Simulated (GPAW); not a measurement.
Records of electronic-structure calculations.

## Settings that the conductance of H2 in line between two K chains needs

The cell holds 12 atoms: 10 K and 2 H. Its edges and angles: a = 9.000 Å, b = 9.000 Å, c = 42.122 Å, α = 90.0°, β = 90.0°, γ = 90.0°. Regions: left lead, 5 atoms (5 K); channel, 2 atoms (2 H); right lead, 5 atoms (5 K). Vacuum lies along a and b. The structure is stacked along c, and the current runs across the ab planes.

```yaml
method: GPAW LCAO, PAW setups; Landauer transmission from Green's functions with principal layers (ASE), zero bias (and 1 further level or step)
program: GPAW 26.7.0
settings_of_one_run: szp(dzp) basis, LDA, grid spacing 0.2 Å, smearing width 0.1 eV, energies (-2, 2, 0.05) eV, broadening 0.0001 eV, 1×1×2 SCF mesh, 9 k-points along the leads, period 12.3 Å, temperature 500 K, bias (0.1, 0.2, 0.5, 1, 1.5, 2) V
cost: 15 runs, 43 min in all on 2 threads of Intel Xeon Platinum 8259CL at 2.50GHz (Skylake/Cascade Lake), shared host (the runs of this entry)
notes: The geometry was built from estimated bond lengths and not relaxed, so the numbers describe this model structure. The currents use the zero-bias T(E) throughout, which holds only while the bias is small against the distance to the nearest feature.
conductance_at_the_base_settings: 0.438 G₀
range_over_the_k_points_along_the_lead_2_to_30: 0.437 to 0.438 G₀
range_over_the_energy_step_0p0125_to_0p2_ev: 0.431 to 0.438 G₀
range_over_the_k_points_along_the_junction_cell_1_to_6: 0.438 to 0.442 G₀
range_over_the_lead_periods_between_scatterer_and_principal_layer_0_to_6: 0.435 to 0.438 G₀
```

At the base settings the conductance, averaged at 500 K, is 0.438 G₀. In the k-points along the lead, no value tried moves the conductance by 3 %.

[Logs are printed without paths, hosts, clocks, repeated set-up lines and the standing remarks that a program may print on its own settings, such as how far it seeks lower states.]

[Hosts, paths, dates, database ids (printed as entryN), source tags and the programs' standing remarks are cut or masked in the printed files.]
